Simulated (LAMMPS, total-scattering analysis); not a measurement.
# Bridging oxygens and Qⁿ classes in a K–Na–Fe silicogermanate glass, counted from its composition

The connectivity of an oxide glass bears on its viscosity, its thermal expansion and its resistance to water. A bond count gives a first estimate of it before anything is melted or simulated. The glass here is 31 SiO₂ – 58 GeO₂ – 4 Fe₂O₃ – 4 K₂O – 3 Na₂O (mol %). We ask how many of its oxygens can bridge two tetrahedra, how connected the network is, how the tetrahedra divide into classes Qⁿ with $n$ bridging corners, and whether a simulated melt-quench bears this out.

## Counting bonds from both ends

Let $T$ be the number of network formers, Si and Ge, and $z$ their mean number of oxygen neighbours. The formers then hold $zT$ bonds. Let $N_k$ be the number of oxygens bound to $k$ formers. Counting oxygens, and then bonds from the oxygen end, gives

$$N_0+N_1+N_2+N_3=N_O,\qquad N_1+2N_2+3N_3=zT .$$

Eliminating $N_2$ leaves

$$N_1+2N_0-N_3=2N_O-zT .$$

This is bookkeeping and holds for any structure without oxygens bound to four formers. Two approximations turn it into an estimate: every former has four oxygen neighbours, $z=4$, and every oxygen binds one or two formers, $N_0=N_3=0$. Then

$$N_{NBO}=2N_O-4T,\qquad \bar n=4-\frac{N_{NBO}}{T},$$

where $N_{NBO}$ is the number of non-bridging oxygens and $\bar n$ the mean number of bridges per tetrahedron. With no modifier oxide, $N_O=2T$ and every oxygen bridges, as it should.

The mean does not fix the classes. If each corner bridges independently with probability $p=\bar n/4$, the binomial law gives a Q⁴ share of $p^4$. If the non-bridging oxygens avoid each other, only the two classes next to $\bar n$ occur. For $\bar n$ between 3 and 4 the Q⁴ share is then $\bar n-3$.

## The numbers for this glass

Iron is treated as a modifier, like potassium and sodium.

| quantity | symbol | value | unit | origin |
| --- | --- | --- | --- | --- |
| atoms of Si in the cell | $N_{Si}$ | 61 | – | from the composition of the simulated cell |
| atoms of Ge in the cell | $N_{Ge}$ | 114 | – | from the composition of the simulated cell |
| atoms of O in the cell | $N_{O}$ | 386 | – | from the composition of the simulated cell |
| share of free oxygens | $f_0$ | 0.20 | % | computed [1] |
| share of oxygens with three formers | $f_3$ | 0.30 | % | computed [1] |

[1] Computed: LAMMPS, classical molecular dynamics, Morse and Coulomb pair potential with partial charges (Pedone and co-workers, 2006).

The formers and the non-bridging oxygens number

$$T=61+114=175,\qquad N_{NBO}=2\times386-4\times175=72 .$$

That leaves $386-72=314$ bridging oxygens. The non-bridging share is

$$f_{NBO}=\frac{72}{386}=18.7\,\% .$$

Per tetrahedron,

$$\frac{N_{NBO}}{T}=\frac{72}{175}=0.411,\qquad \bar n=4-0.411=3.59 .$$

The probability that a corner bridges is $p=\bar n/4=1-72/(4\times175)=0.897$. The two models give

$$Q^4_{rand}=0.897^4=64.7\,\%,\qquad Q^4_{bin}=3.59-3=59.0\,\% ,$$

where "bin" stands for binary, the two-class model.

The free oxygens and triclusters (oxygens with three formers) found in the simulation can be put back into the bond count:

$$f_1'=18.7\,\%-2\times0.20\,\%+0.30\,\%=18.6\,\% .$$

This value no longer rests on composition alone, but the correction is negligible.

Rigidity can be counted in the same way. An atom with $r\ge2$ bonds carries $r/2$ stretching and $2r-3$ angular constraints: 7 for a tetrahedral former and 2 for a bridging oxygen. A non-bridging oxygen has no angle of its own and carries ½. Per network atom,

$$n_c=\frac{7\times175+2\times314+72/2}{175+386}=\frac{1853+36}{561}=3.37 .$$

This lies above the rigidity threshold of 3, but only if all angles are stiff. Were the angles at the bridging oxygens free, as is often argued for silica, $314/561\approx0.56$ would be lost and the count would fall to about 2.8. The constraints of the modifier ions are left out as well, so the count does not settle whether the network is rigid.

| step | symbol | value | unit |
| --- | --- | --- | --- |
| network formers | $T$ | 175.0 | – |
| non-bridging oxygens | $N_{NBO}$ | 72.00 | – |
| share of the oxygens that are non-bridging | $f_{NBO}$ | 18.7 | % |
| non-bridging oxygens a tetrahedron | $NBO/T$ | 0.411 | – |
| mean number of bridges a tetrahedron | $\bar n$ | 3.59 | – |
| probability that a corner bridges | $p$ | 0.897 | – |
| share of Q4, random model | $Q^4_{rand}$ | 64.7 | % |
| share of Q4, two-class model | $Q^4_{bin}$ | 59.0 | % |
| constraints an atom of the network (formers and oxygens): 7 a tetrahedral atom, 2 a bridging, ½ a non-bridging oxygen | $n_c$ | 3.37 | – |
| non-bridging share allowed for free oxygens and triclusters | $f_1'$ | 18.6 | % |

## Against the simulated glass

The reference is a classical molecular-dynamics melt-quench with a fitted pair potential. It is neither a measurement nor an electronic-structure calculation.

| quantity | this estimate | held against | unit | estimate less reference |
| --- | --- | --- | --- | --- |
| share of non-bridging oxygens | 18.7 | 14.6 (a) | % | +4.10 |
| the same with free oxygens and triclusters counted | 18.6 | 14.6 (a) | % | +4.00 |
| mean number of bridges | 3.59 | 3.70 (a) | – | −0.11 |
| share of Q4, random model | 64.7 | 74.0 (a) | % | −9.30 |
| share of Q4, two-class model | 59.0 | 74.0 (a) | % | −15.0 |

(a) Full calculation, as in [1].

Oxygens by number of formers bound, simulated glass (computed: LAMMPS, classical molecular dynamics, Morse and Coulomb pair potential with partial charges (Pedone and co-workers, 2006)):

| formers bound | share (%) |
| --- | --- |
| 0 | 0.200 |
| 1 | 14.6 |
| 2 | 85.0 |
| 3 or more | 0.300 |

The count gives too many non-bridging oxygens, by 4.0 percentage points after the correction. Since the bond balance is exact and both sides use the same cell, the cause is shown: the simulated formers have more than four neighbours on average. One extra neighbour per former would lower the non-bridging share by $T/N_O\approx0.45$, so the miss requires $z-4\approx0.09$. That is roughly one former in eleven with a fifth neighbour.

The full calculation shows that germanium takes the extra oxygens: every silicon atom has four oxygen neighbours, while roughly 13 % of the germanium atoms have five. Part of the excess may also come from the definition of a bond, a distance cutoff at the first minimum of each pair function, which can admit a long fifth contact.

Qⁿ classes over all tetrahedra, simulated glass (computed: LAMMPS, classical molecular dynamics, Morse and Coulomb pair potential with partial charges (Pedone and co-workers, 2006)):

| n | share (%) |
| --- | --- |
| 0 | 0 |
| 1 | 0.611 |
| 2 | 2.47 |
| 3 | 22.9 |
| 4 | 74.0 |

These classes, and the simulated mean number of bridges, cover only the formers with exactly four oxygen neighbours; the fivefold germanium atoms are left out. Much of the miss in Q⁴ is inherited from $\bar n$. The simulated mean is 0.11 higher, or 3 %. Through the fourth power this lifts the random estimate by about 13 % of itself, to roughly 73 %, which agrees with the simulation, where one tetrahedron weighs about 0.6 %. The two-class estimate rises to about 70 % and stays low. It also forbids the Q¹ and Q² units, which make up about 3 % of the simulated tetrahedra. Simulated quenches are very fast and freeze in the disorder of a hot melt, so this preference for the random model need not carry over to a slowly cooled glass.

## What iron does to the count

In 100 formula units, the modifier oxides bring 19 oxygens and hence 38 non-bridging ones. Each iron atom counted instead as a four-coordinated former would remove four of these; the 8 iron atoms together would remove 32. This is a limiting case: in the simulation only about one iron atom in eight has four oxygen neighbours, and the others have five or six. Still, iron binds oxygen strongly and acts in part as a former, so the network may be better linked than $\bar n$ suggests. This does not explain the miss, because the analysis of the simulation also treats iron as a modifier.

## What the miss says of this glass

From composition alone, 314 of the 386 oxygens bridge, and a tetrahedron has 3.59 bridges on average. The simulation supports the picture of a well-linked network with mostly Q⁴ and some Q³ units, but not the assumption of strict fourfold coordination. About a fifth of the oxygens that the count makes non-bridging are used up by extra bonds to formers. In a glass rich in germanium, modifier oxide can raise the coordination of the formers as well as cut bridges, and a count with $z=4$ sees only the cutting.

Measured cost of a run of the study that this comes from (LAMMPS, dynamics of 22270 steps in all, K14Na10Fe16Si61Ge114O386, 601 atoms): 69 s on 1 thread of AMD EPYC 9R14 (Zen 4), shared host.
